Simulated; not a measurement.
Entries from a set of simulations; values are calculated unless marked as measured.

### (SiC)3(MgO)1 [0001] superlattice, started as wurtzite: phonons and vibrational spectra

The structure is trigonal, space group P3m1 (No. 156). The conventional cell has a = 3.129 Å, b = 3.129 Å, c = 10.545 Å, α = 90.00°, β = 90.00°, γ = 120.00°. Nearest to C lie 4 Si at 1.83 to 1.93 Å. Nearest to C lie 4 Si at 1.85 to 1.93 Å. Nearest to C lie 1 Si at 1.81 Å and 3 Mg at 2.07 Å. Nearest to Mg lie 3 C at 2.07 Å and 1 O at 2.17 Å. Nearest to O lie 3 Si at 1.88 Å and 1 Mg at 2.17 Å. Si has 1 C at 1.83 Å and 3 O at 1.88 Å nearest. Farther neighbours and most contacts between anions are not listed.

| Property | Result |
| --- | --- |
| method | DFT LDA, scalar-relativistic, plane waves, PAW |
| program | unnamed code |
| settings of one run | cutoff 420 eV, 12×12×4 k-mesh, Methfessel-Paxton occupations, smearing width 0.15 eV |
| cost | 4 runs, 2 min in all on 8 threads of Arm Neoverse V2, shared host (the runs of this entry) |
| notes | The structure was built from a prototype and need not be the compound’s stable phase. With no gap, or one that is small against the smearing, the frequencies hang on the k mesh and the smearing, most of all near Kohn anomalies. The starting cell was built on a prototype and not taken from a measurement, so the phase need not exist. These are harmonic frequencies at zero temperature: anharmonic shifts, linewidths and thermal expansion are left out. |
| space group after relaxation (within 0.01 Å) | P3m1 |
| volume per atom | 11.2 Å³ |
| electronic character | no gap on this mesh |
| highest optical mode at the zone centre (no LO-TO term) | 891 cm⁻¹ |
| lowest optical zone-centre mode | 104 cm⁻¹ |
| imaginary modes at Γ (the only wavevector solved) | none |

The structure is stable against zone-centre distortions, since no mode there is imaginary; other wavevectors were not solved, so zone-boundary instabilities are untested. The optical modes at Γ span 104 to 891 cm⁻¹.

[Hosts, paths, dates, database ids (printed as entryN), source tags and the programs' standing remarks are cut or masked in the printed files.]
